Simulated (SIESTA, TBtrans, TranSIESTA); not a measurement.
# Transport through 3 layers of Nb in Li(110), on the host's in-plane sites (relaxed at zero bias, lead layers held)

Aim: how much does the transmission of 3 layers of Nb in Li(110), on the host's in-plane sites (relaxed at zero bias, lead layers held) hang on the level of theory, and what does each level cost? The current runs along the third cell vector; the first and last atoms are layers of the leads.

Method: PBE, numerical atomic orbitals (DZP), PseudoDojo norm-conserving files converted to PSML; other levels are named step by step, in the first sound run; inputs show where later runs differ, in SIESTA 5.4.2, TranSIESTA 5.4.2 and TBtrans 5.4.2.

This is a report of a sequence of runs, with most program output left out.

## 1. The starting structure

The cell holds 16 atoms: 13 Li and 3 Nb. Its edges and angles: a = 3.440 Å, b = 2.979 Å, c = 38.182 Å, α = 90.0°, β = 90.0°, γ = 54.7°. Regions: left electrode layer, 4 atoms (4 Li); scattering region, 8 atoms (5 Li and 3 Nb); right electrode layer, 4 atoms (4 Li). The structure's axis is c.

## 2. Relaxing the channel

Contact distances set the coupling to the leads, so they are relaxed before any transport step; the lead layers are held so that they stay copies of the electrode cell.

Input file RELAX.fdf:

```
SystemLabel RELAX
NumberOfAtoms 16
NumberOfSpecies 2
%block ChemicalSpeciesLabel
  1 3 Li
  2 41 Nb
%endblock ChemicalSpeciesLabel
LatticeConstant 1.0 Ang
%block LatticeVectors
  3.440000 0.000000 0.000000
  1.720000 2.432447 0.000000
  0.000000 0.000000 38.181812
%endblock LatticeVectors
AtomicCoordinatesFormat Ang
%block AtomicCoordinatesAndAtomicSpecies
  0.000000 0.000000 1.216224 1
  1.720000 0.000000 3.648671 1
  0.000000 0.000000 6.081118 1
  1.720000 0.000000 8.513566 1
  0.000000 0.000000 10.946013 1
  1.720000 0.000000 13.378460 1
  0.000000 0.000000 15.688017 2
  1.720000 0.000000 17.874682 2
  0.000000 0.000000 20.061348 2
  1.720000 0.000000 22.370904 1
  0.000000 0.000000 24.803352 1
  1.720000 0.000000 27.235799 1
  0.000000 0.000000 29.668246 1
  1.720000 0.000000 32.100694 1
  0.000000 0.000000 34.533141 1
  1.720000 0.000000 36.965588 1
%endblock AtomicCoordinatesAndAtomicSpecies
XC.Functional GGA
XC.Authors PBE
PAO.BasisSize DZP
PAO.EnergyShift 0.01 Ry
PAO.SplitNorm 0.15
Mesh.Cutoff 300 Ry
ElectronicTemperature 800 K
Spin non-polarized
MaxSCFIterations 100
SCF.MustConverge false
SCF.DM.Tolerance 0.0002
SCF.H.Tolerance 0.002 eV
SCF.Mixer.Method Pulay
SCF.Mixer.Weight 0.05
SCF.Mixer.History 10
WriteMullikenPop 1
PAO.Polarization.NonPerturbative true
%block kgrid.MonkhorstPack
  8 0 0 0.0
  0 10 0 0.0
  0 0 2 0.0
%endblock kgrid.MonkhorstPack
Diag.ParallelOverK true
MD.TypeOfRun Broyden
MD.Steps 40
MD.MaxForceTol 0.05 eV/Ang
MD.MaxDispl 0.15 Ang
Geometry.Must.Converge false
WriteForces true
WriteMDXmol true
%block Geometry.Constraints
  atom [1 -- 4]
  atom [13 -- 16]
%endblock Geometry.Constraints
```

The run is started by

```
> OMP_NUM_THREADS=1 mpirun -n 4 siesta RELAX.fdf > relax.out
```

It took 3.9 min on 4 MPI ranks of Arm Neoverse V2, shared host; peak memory 0.98 GiB.

The steps of the relaxation:

| step | energy less that of the first step (eV) |
| --- | --- |
| 1 | 0.0000 |
| 2 | -0.0087 |
| 3 | -0.0315 |
| 4 | -0.0240 |
| 5 | -0.0321 |

The atoms that moved most (Å):

| atom | dx | dy | dz | length |
| --- | --- | --- | --- | --- |
| Nb9 | 0.000 | 0.000 | -0.042 | 0.042 |
| Nb7 | 0.000 | 0.000 | 0.041 | 0.041 |
| Li6 | 0.000 | 0.000 | -0.036 | 0.036 |
| Li10 | 0.000 | 0.000 | 0.036 | 0.036 |
| Li5 | 0.000 | 0.000 | -0.006 | 0.006 |
| Li11 | 0.000 | 0.000 | 0.005 | 0.005 |

Final coordinates:

```xyz
16
Lattice="3.4400 0.0000 0.0000 1.7200 2.4324 0.0000 0.0000 0.0000 38.1818" Properties=species:S:1:pos:R:3 pbc="T T T"
Li    0.0000    0.0000    1.2162
Li    1.7200    0.0000    3.6487
Li    0.0000    0.0000    6.0811
Li    1.7200    0.0000    8.5136
Li    0.0000    0.0000   10.9398
Li    1.7200    0.0000   13.3422
Nb    0.0000    0.0000   15.7287
Nb    1.7200    0.0000   17.8747
Nb    0.0000    0.0000   20.0194
Li    1.7200    0.0000   22.4071
Li    0.0000    0.0000   24.8086
Li    1.7200    0.0000   27.2326
Li    0.0000    0.0000   29.6682
Li    1.7200    0.0000   32.1007
Li    0.0000    0.0000   34.5331
Li    1.7200    0.0000   36.9656
```

This step gave:

- free energy: -7627.6030 eV
- Fermi energy: -5.747 eV
- orbitals: 135
- largest force component on a free atom: 0.04133 eV/Å
- geometry steps: 6

The path lists 5 of the run's 6 geometries; the energy of the last one is missing from the table. From the first geometry to the last the energy changes by -0.0315 eV.

## 3. The electrode

This step: PBE, numerical atomic orbitals (DZP), PseudoDojo norm-conserving files converted to PSML; periodic bulk run (SIESTA 5.4.2).

System of this step: principal layer of the lead. The cell holds 4 atoms: 4 Li. Its edges and angles: a = 3.440 Å, b = 2.979 Å, c = 9.730 Å, α = 90.0°, β = 90.0°, γ = 54.7°. The structure's axis is c.

First the electrode alone: a periodic run of one principal layer, saved for the self-energies. Its Fermi level is the reference for all that follows.

Input file ELEC.fdf:

```
SystemLabel ELEC
NumberOfAtoms 4
NumberOfSpecies 2
%block ChemicalSpeciesLabel
  1 3 Li
  2 41 Nb
%endblock ChemicalSpeciesLabel
LatticeConstant 1.0 Ang
%block LatticeVectors
  3.440000 0.000000 0.000000
  1.720000 2.432447 0.000000
  0.000000 0.000000 9.729789
%endblock LatticeVectors
AtomicCoordinatesFormat Ang
%block AtomicCoordinatesAndAtomicSpecies
  0.000000 0.000000 1.216224 1
  1.720000 0.000000 3.648671 1
  0.000000 0.000000 6.081118 1
  1.720000 0.000000 8.513566 1
%endblock AtomicCoordinatesAndAtomicSpecies
XC.Functional GGA
XC.Authors PBE
PAO.BasisSize DZP
PAO.EnergyShift 0.01 Ry
PAO.SplitNorm 0.15
Mesh.Cutoff 300 Ry
ElectronicTemperature 300 K
Spin non-polarized
MaxSCFIterations 200
SCF.MustConverge true
SCF.DM.Tolerance 0.0001
SCF.H.Tolerance 0.001 eV
SCF.Mixer.Method Pulay
SCF.Mixer.Weight 0.05
SCF.Mixer.History 10
WriteMullikenPop 1
PAO.Polarization.NonPerturbative true
%block kgrid.MonkhorstPack
  8 0 0 0.0
  0 10 0 0.0
  0 0 10 0.0
%endblock kgrid.MonkhorstPack
Diag.ParallelOverK true
TS.HS.Save true
TS.DE.Save true
```

The run is started by

```
> OMP_NUM_THREADS=1 mpirun -n 4 siesta ELEC.fdf > dzp.lead.out
```

Wall time 3.7 s (4 MPI ranks); peak memory 0.76 GiB.

Numbers from this step:

| Item | Value |
| --- | --- |
| free energy | -783.4284 eV |
| Fermi energy | -6.064 eV |
| orbitals | 24 |
| largest coupling past the next principal layer | 0 eV |

SIESTA lists orbital radii in bohr. The longest on the lead's atoms, 8.99 bohr, is 4.76 Å, so two such orbitals overlap up to 9.51 Å; the nearest atoms of layers two apart are 12.28 Å apart. The projectors of the pseudopotentials let the Hamiltonian reach a little farther than the overlap.

The open system couples each principal layer to its neighbours alone. The stored Hamiltonian has no element past the next layer.

## 4. Self-consistent junction, 0 V, case PBE, DZP

This step: PBE, numerical atomic orbitals (DZP), PseudoDojo norm-conserving files converted to PSML; open system by non-equilibrium Green functions (TranSIESTA 5.4.2).

System of this step: 3 layers of Nb in Li(110), on the host's in-plane sites as built, then relaxed. The cell holds 16 atoms: 13 Li and 3 Nb. Cell: a = 3.440 Å, b = 2.979 Å, c = 38.182 Å, α = 90.0°, β = 90.0°, γ = 54.7°. Regions: left electrode layer, 4 atoms (4 Li); scattering region, 8 atoms (5 Li and 3 Nb); right electrode layer, 4 atoms (4 Li). The structure's axis is c.

Now the junction itself. A periodic cycle gives a start, then the density is found from Green functions with open boundaries, summed on a complex contour that starts below the deepest valence shell.

Input file DEV.fdf:

```
SystemLabel DEV
NumberOfAtoms 16
NumberOfSpecies 2
%block ChemicalSpeciesLabel
  1 3 Li
  2 41 Nb
%endblock ChemicalSpeciesLabel
LatticeConstant 1.0 Ang
%block LatticeVectors
  3.440000 0.000000 0.000000
  1.720000 2.432447 0.000000
  0.000000 0.000000 38.181812
%endblock LatticeVectors
AtomicCoordinatesFormat Ang
%block AtomicCoordinatesAndAtomicSpecies
  0.000000 0.000000 1.216224 1
  1.720000 0.000000 3.648671 1
  0.000000 0.000000 6.081118 1
  1.720000 0.000000 8.513566 1
  -0.000000 0.000000 10.939849 1
  1.720000 0.000000 13.342175 1
  0.000000 0.000000 15.728735 2
  1.720000 0.000000 17.874690 2
  0.000000 -0.000000 20.019447 2
  1.720000 0.000000 22.407079 1
  0.000000 0.000000 24.808584 1
  1.720000 0.000000 27.232592 1
  0.000000 0.000000 29.668246 1
  1.720000 0.000000 32.100694 1
  0.000000 0.000000 34.533141 1
  1.720000 0.000000 36.965588 1
%endblock AtomicCoordinatesAndAtomicSpecies
XC.Functional GGA
XC.Authors PBE
PAO.BasisSize DZP
PAO.EnergyShift 0.01 Ry
PAO.SplitNorm 0.15
Mesh.Cutoff 300 Ry
ElectronicTemperature 300 K
Spin non-polarized
MaxSCFIterations 200
SCF.MustConverge true
SCF.DM.Tolerance 0.002
SCF.H.Tolerance 0.03 eV
TS.SCF.DM.Tolerance 0.0001
TS.SCF.H.Tolerance 2.205e-04 Ry
SCF.Mixer.Method Pulay
SCF.Mixer.Weight 0.05
SCF.Mixer.History 10
WriteMullikenPop 1
PAO.Polarization.NonPerturbative true
%block kgrid.MonkhorstPack
  8 0 0 0.0
  0 10 0 0.0
  0 0 2 0.0
%endblock kgrid.MonkhorstPack
%block TS.Elecs
  Left
  Right
%endblock TS.Elecs
%block TS.Elec.Left
  HS ELEC.TSHS
  DM-init bulk
  chemical-potential Left
  semi-inf-direction -A3
  electrode-position 1
  bulk true
  Eta 0.0001 eV
  Out-of-core true
  tbt.Out-of-core false
%endblock TS.Elec.Left
%block TS.Elec.Right
  HS ELEC.TSHS
  DM-init bulk
  chemical-potential Right
  semi-inf-direction +A3
  electrode-position end -1
  bulk true
  Eta 0.0001 eV
  Out-of-core true
  tbt.Out-of-core false
%endblock TS.Elec.Right
%block TS.ChemPots
  Left
  Right
%endblock TS.ChemPots
%block TS.ChemPot.Left
  mu V/2
  contour.eq
    begin
      C-Left
      T-Left
    end
%endblock TS.ChemPot.Left
%block TS.Contour.C-Left
  part circle
  from -80.0 eV + V/2 to -10 kT + V/2
  points 40
  method g-legendre
%endblock TS.Contour.C-Left
%block TS.Contour.T-Left
  part tail
  from prev to inf
  points 10
  method g-fermi
%endblock TS.Contour.T-Left
%block TS.ChemPot.Right
  mu -V/2
  contour.eq
    begin
      C-Right
      T-Right
    end
%endblock TS.ChemPot.Right
%block TS.Contour.C-Right
  part circle
  from -80.0 eV - V/2 to -10 kT - V/2
  points 40
  method g-legendre
%endblock TS.Contour.C-Right
%block TS.Contour.T-Right
  part tail
  from prev to inf
  points 10
  method g-fermi
%endblock TS.Contour.T-Right
TS.Elecs.Neglect.Principal true
TS.Contours.Eq.Pole 2.5 eV
%block TS.Contours.nEq
  neq
%endblock TS.Contours.nEq
%block TS.Contour.nEq.neq
  part line
  from -|V|/2 - 5 kT to |V|/2 + 5 kT
  delta 0.02 eV
  method mid-rule
%endblock TS.Contour.nEq.neq
Diag.ParallelOverK true
SaveElectrostaticPotential true
DM.UseSaveDM true
SolutionMethod transiesta
TS.Voltage 0 eV
TS.SCF.dQ.Converge false
TS.Contours.nEq.Eta 0.005 eV
```

The run is started by

```
> OMP_NUM_THREADS=1 mpirun -n 4 siesta DEV.fdf > dzp.scf0.out
```

Elapsed: 3.5 min, on 4 MPI ranks; peak memory 0.99 GiB.

The cycle did not settle within its cap; gentler mixing or a higher electronic temperature are the usual first tries.

## 5. Self-consistent junction, 0 V

This step: PBE, numerical atomic orbitals (TZP), PseudoDojo norm-conserving files converted to PSML; open system by non-equilibrium Green functions (TranSIESTA 5.4.2).

Changed here: basis TZP. A smaller basis is cheaper as a rule and a larger one more complete; the conductance shows what that is worth. The electrode was run again at this level first.

Edit DEV.fdf of step 4 so:

```diff
@@ -34,3 +34,3 @@
 XC.Authors PBE
-PAO.BasisSize DZP
+PAO.BasisSize TZP
 PAO.EnergyShift 0.01 Ry
```

The run is started by

```
> OMP_NUM_THREADS=1 mpirun -n 4 siesta DEV.fdf > tzp.scf0.out
```

Run time: 4.9 min. Hardware: 4 MPI ranks; peak memory 1.1 GiB.

The cycle did not settle within its cap; gentler mixing or a higher electronic temperature are the usual first tries.

## 6. Self-consistent junction, 0 V, case basis SZ

This step: PBE, numerical atomic orbitals (SZ), PseudoDojo norm-conserving files converted to PSML; open system by non-equilibrium Green functions (TranSIESTA 5.4.2).

Changed here: basis SZ. A smaller basis is cheaper as a rule and a larger one more complete; the conductance shows what that is worth. The electrode was run again at this level first.

Edit DEV.fdf of step 5 so:

```diff
@@ -34,3 +34,3 @@
 XC.Authors PBE
-PAO.BasisSize TZP
+PAO.BasisSize SZ
 PAO.EnergyShift 0.01 Ry
```

The run is started by

```
> OMP_NUM_THREADS=1 mpirun -n 4 siesta DEV.fdf > sz.scf0.out
```

Elapsed: 10 s, on 4 MPI ranks; peak memory 0.79 GiB.

The open region is not held to a fixed charge; it ends 0.0092 electron under neutrality, which is small.

## 7. Transmission at zero bias, case basis SZ

This step: PBE, numerical atomic orbitals (SZ), PseudoDojo norm-conserving files converted to PSML; open system by non-equilibrium Green functions (TBtrans 5.4.2).

T(E) comes from the Green function of the saved Hamiltonian with both leads attached, energy by energy.

Input file TBT.fdf:

```
TS.Voltage 0 eV
%block TBT.k
  14 0 0 0.0
  0 18 0 0.0
  0 0 1 0.0
%endblock TBT.k
%block TBT.Contour.line
  from -1.02 eV to 1.02 eV
  delta 0.04 eV
  method mid-rule
%endblock TBT.Contour.line
TBT.T.Bulk true
TBT.DOS.Gf true
TBT.T.Eig 0
TBT.Elecs.Eta 0.0001 eV
%include DEV.fdf
```

The run is started by

```
> OMP_NUM_THREADS=1 mpirun -n 4 tbtrans TBT.fdf > sz.tbt0.out
```

Elapsed: 1.9 s, on 4 MPI ranks; peak memory 0.2 GiB.

Numbers from this step:

```yaml
transmission_at_the_fermi_level: 0.4259
open_channels_of_the_lead: 0.8528
conductance: 0.4359 G₀
conductance_per_area: 4.04e14 S/m²
```

One spin. The transmission by energy, zero at the Fermi level:

| energy (eV) | transmission |
| --- | --- |
| -1.000 | 0.316 |
| -0.920 | 0.314 |
| -0.800 | 0.326 |
| -0.720 | 0.336 |
| -0.600 | 0.384 |
| -0.520 | 0.408 |
| -0.440 | 0.425 |
| -0.320 | 0.504 |
| -0.240 | 0.527 |
| -0.160 | 0.495 |
| -0.040 | 0.447 |
| 0.000 | 0.426 |
| 0.040 | 0.433 |
| 0.160 | 0.403 |
| 0.240 | 0.380 |
| 0.320 | 0.386 |
| 0.440 | 0.430 |
| 0.520 | 0.449 |
| 0.600 | 0.479 |
| 0.720 | 0.530 |
| 0.800 | 0.550 |
| 0.920 | 0.557 |
| 1.000 | 0.556 |

At the mean Fermi level; k in fractions of b1, b2. Transmission by k, the first 40 of 128 rows:

| k1 | k2 | weight | t |
| --- | --- | --- | --- |
| -0.4286 | -2.50e-17 | 0.007937 | 0.0785 |
| -0.3571 | -3.43e-17 | 0.007937 | 0.8913 |
| -0.2857 | -2.34e-17 | 0.007937 | 0.09021 |
| -0.2143 | -1.25e-17 | 0.007937 | 0.9407 |
| -0.1429 | -1.17e-17 | 0.007937 | 0.7099 |
| -0.07143 | -5.85e-18 | 0.007937 | 0.05748 |
| 0 | 0 | 0.003968 | 0.02569 |
| 0.5 | 1.56e-17 | 0.003968 | 1.202 |
| -0.4286 | 0.05556 | 0.007937 | 0.9681 |
| -0.3571 | 0.05556 | 0.007937 | 0.9974 |
| -0.2857 | 0.05556 | 0.007937 | 0.7317 |
| -0.2143 | 0.05556 | 0.007937 | 0.2851 |
| -0.1429 | 0.05556 | 0.007937 | 0.7443 |
| -0.07143 | 0.05556 | 0.007937 | 0.5734 |
| 0 | 0.05556 | 0.007937 | 0.009854 |
| 0.07143 | 0.05556 | 0.007937 | 0.03995 |
| 0.1429 | 0.05556 | 0.007937 | 0.6863 |
| 0.2143 | 0.05556 | 0.007937 | 0.8378 |
| 0.2857 | 0.05556 | 0.007937 | 0.9826 |
| 0.3571 | 0.05556 | 0.007937 | 0.2522 |
| 0.4286 | 0.05556 | 0.007937 | 0.4398 |
| 0.5 | 0.05556 | 0.007937 | 0.3755 |
| -0.4286 | 0.1111 | 0.007937 | 0.888 |
| -0.3571 | 0.1111 | 0.007937 | 0.9309 |
| -0.2857 | 0.1111 | 0.007937 | 0.7967 |
| -0.2143 | 0.1111 | 0.007937 | 0.9276 |
| -0.1429 | 0.1111 | 0.007937 | 0.3927 |
| -0.07143 | 0.1111 | 0.007937 | 0.0747 |
| 0 | 0.1111 | 0.007937 | 0.08503 |
| 0.07143 | 0.1111 | 0.007937 | 0.2249 |
| 0.1429 | 0.1111 | 0.007937 | 0.6853 |
| 0.2143 | 0.1111 | 0.007937 | 0.04872 |
| 0.2857 | 0.1111 | 0.007937 | 0.3027 |
| 0.3571 | 0.1111 | 0.007937 | 0.0279 |
| 0.4286 | 0.1111 | 0.007937 | 0.01174 |
| 0.5 | 0.1111 | 0.007937 | 0.9274 |
| -0.4286 | 0.1667 | 0.007937 | 0.1616 |
| -0.3571 | 0.1667 | 0.007937 | 0.8552 |
| -0.2857 | 0.1667 | 0.007937 | 0.4059 |
| -0.2143 | 0.1667 | 0.007937 | 0.8191 |

Mulliken DOS an atom, one spin over height of the atomic layer and energy from the Fermi level.

Values in states/eV, 22 rows by 8 columns, each cell a mean:
```
0.22 0.04 0.57 0.18 0.56 0.04 0.09 0.24
0.21 0.04 0.44 0.18 0.44 0.04 0.09 0.23
0.20 0.04 0.44 0.15 0.44 0.04 0.10 0.23
0.18 0.06 1.09 0.16 1.10 0.05 0.09 0.22
0.18 0.05 0.42 0.13 0.43 0.04 0.09 0.23
0.20 0.04 0.62 0.23 0.63 0.04 0.09 0.25
0.21 0.05 0.49 0.20 0.49 0.05 0.10 0.25
0.21 0.05 0.47 0.25 0.47 0.05 0.10 0.25
0.21 0.05 0.46 0.21 0.45 0.05 0.10 0.24
0.22 0.06 0.57 0.35 0.58 0.06 0.10 0.24
0.22 0.07 0.41 0.24 0.41 0.06 0.11 0.23
0.22 0.07 0.53 0.26 0.52 0.07 0.11 0.23
0.22 0.07 0.63 0.29 0.63 0.07 0.11 0.23
0.21 0.08 0.45 0.32 0.45 0.08 0.12 0.22
0.20 0.14 0.69 0.48 0.68 0.14 0.12 0.24
0.19 0.09 0.54 0.36 0.53 0.09 0.12 0.22
0.19 0.07 0.48 0.33 0.47 0.07 0.12 0.20
0.20 0.08 0.50 0.36 0.50 0.08 0.13 0.22
0.22 0.37 2.48 1.03 2.51 0.37 0.14 0.22
0.20 0.06 0.41 0.37 0.41 0.06 0.13 0.22
0.20 0.07 0.46 0.44 0.46 0.07 0.13 0.22
0.19 0.09 0.55 0.53 0.55 0.08 0.12 0.21
```
Columns: height of the atomic layer (Å) from 10.9 to 27.2 (not evenly spaced); rows upwards: energy from the Fermi level (eV) from -1 to 1.

One spin. Open channels of the lead against energy, zero at the Fermi level:

| energy (eV) | open channels of the lead |
| --- | --- |
| -1.000 | 0.694 |
| -0.960 | 0.694 |
| -0.880 | 0.734 |
| -0.840 | 0.742 |
| -0.800 | 0.750 |
| -0.720 | 0.750 |
| -0.680 | 0.758 |
| -0.640 | 0.781 |
| -0.560 | 0.789 |
| -0.520 | 0.789 |
| -0.440 | 0.813 |
| -0.400 | 0.821 |
| -0.360 | 0.821 |
| -0.280 | 0.829 |
| -0.240 | 0.829 |
| -0.200 | 0.845 |
| -0.120 | 0.845 |
| -0.080 | 0.853 |
| -0.040 | 0.853 |
| 0.000 | 0.853 |
| 0.040 | 0.861 |
| 0.080 | 0.861 |
| 0.120 | 0.869 |
| 0.200 | 0.877 |
| 0.240 | 0.885 |
| 0.280 | 0.885 |
| 0.360 | 0.908 |
| 0.400 | 0.908 |
| 0.440 | 0.908 |
| 0.520 | 0.932 |
| 0.560 | 0.932 |
| 0.640 | 0.932 |
| 0.680 | 0.940 |
| 0.720 | 0.948 |
| 0.800 | 0.964 |
| 0.840 | 0.964 |
| 0.880 | 0.964 |
| 0.960 | 0.980 |
| 1.000 | 0.988 |

One spin; device region. The density of states, device by energy, zero at the Fermi level; read off at these points:

energy (eV), density of states, device (states/eV) and a bar from the least value:
```
   -1.000        2.3 ##
   -0.920        2.2 ##
   -0.880        2.0 #
   -0.800        1.9 #
   -0.720        1.8 #
   -0.680       14.5 ##############################
   -0.640        2.0 #
   -0.600        2.1 #
   -0.520        1.9 #
   -0.440        1.9 #
   -0.360        3.7 #####
   -0.320        2.2 #
   -0.240        1.9 #
   -0.160        1.9 #
   -0.120        2.7 ###
   -0.040        2.2 ##
    0.000        1.8 #
    0.040        1.7 
    0.120        2.2 ##
    0.160        2.2 ##
    0.240        1.7 #
    0.320        1.9 #
    0.360        1.8 #
    0.440        1.7 
    0.520        1.7 
    0.600        1.5 
    0.640        1.5 
    0.680        4.1 ######
    0.720        2.3 ##
    0.800        1.6 
    0.880        1.7 
    0.920        1.8 #
    1.000        2.5 ##
```

The conductance is 0.436 G0. The layers next to the electrodes carry up to 2.6 times the density of states of their neighbours, as a mean over the energy window, which a clean join to the bulk electrodes would not give, so these densities of states aren't the junction's own. In two junctions of this kind that were run again with their own Hamiltonian in the electrode layers, the excess vanished and the conductance moved by 4 and 5 % (one of them with a smaller broadening too); single k-points can move more. By hand: With G0 = 2e²/h = 77.48 µS, G = 0.436 × 77.48 µS = 33.8 µS, a resistance of 29.6 kΩ a cell. Per area that is a resistance of 0.00248 Ω µm², or 1.21 fΩ m² once the contact resistance of the lead's 0.8554 channels (thermal mean) is taken off.

## 8. Self-consistent junction, 0 V (run 2)

This step: LDA, numerical atomic orbitals (DZP), PseudoDojo norm-conserving files converted to PSML; open system by non-equilibrium Green functions (TranSIESTA 5.4.2).

Changed here: functional LDA. The functional moves the levels of the channel against the Fermi level. The electrode was run again at this level first.

Edit DEV.fdf of step 6 so:

```diff
@@ -32,5 +32,5 @@
 %endblock AtomicCoordinatesAndAtomicSpecies
-XC.Functional GGA
-XC.Authors PBE
-PAO.BasisSize SZ
+XC.Functional LDA
+XC.Authors PW92
+PAO.BasisSize DZP
 PAO.EnergyShift 0.01 Ry
```

The run is started by

```
> OMP_NUM_THREADS=1 mpirun -n 4 siesta DEV.fdf > lda.scf0.out
```

Run time: 3.3 min. Hardware: 4 MPI ranks; peak memory 0.99 GiB.

The run stopped without converging, so none of its numbers is a property of the system.

The cycle did not settle within its cap; gentler mixing or a higher electronic temperature are the usual first tries.

## 9. Self-consistent junction, 0 V, case basis TZP, energy shift 0.002 Ry

This step: PBE, numerical atomic orbitals (TZP), PseudoDojo norm-conserving files converted to PSML; open system by non-equilibrium Green functions (TranSIESTA 5.4.2).

Changed here: basis TZP, energy shift 0.002 Ry. A smaller basis is cheaper as a rule and a larger one more complete; the conductance shows what that is worth. The electrode was run again at this level first.

Edit DEV.fdf of step 8 so:

```diff
@@ -32,6 +32,6 @@
 %endblock AtomicCoordinatesAndAtomicSpecies
-XC.Functional LDA
-XC.Authors PW92
-PAO.BasisSize DZP
-PAO.EnergyShift 0.01 Ry
+XC.Functional GGA
+XC.Authors PBE
+PAO.BasisSize TZP
+PAO.EnergyShift 0.002 Ry
 PAO.SplitNorm 0.15
```

The run is started by

```
> OMP_NUM_THREADS=1 mpirun -n 4 siesta DEV.fdf > long.scf0.out
```

Elapsed: 4.7 min, on 4 MPI ranks; peak memory 1.4 GiB.

The open region is not held to a fixed charge; it ends 4.8e-4 electron over neutrality, which is small.

(Continued in part 2 of 2.)

[Logs are printed without paths, hosts, clocks, repeated set-up lines and the standing remarks that a program may print on its own settings, such as how far it seeks lower states.]

[Hosts, paths, dates, database ids (printed as entryN), source tags and the programs' standing remarks are cut or masked in the printed files.]
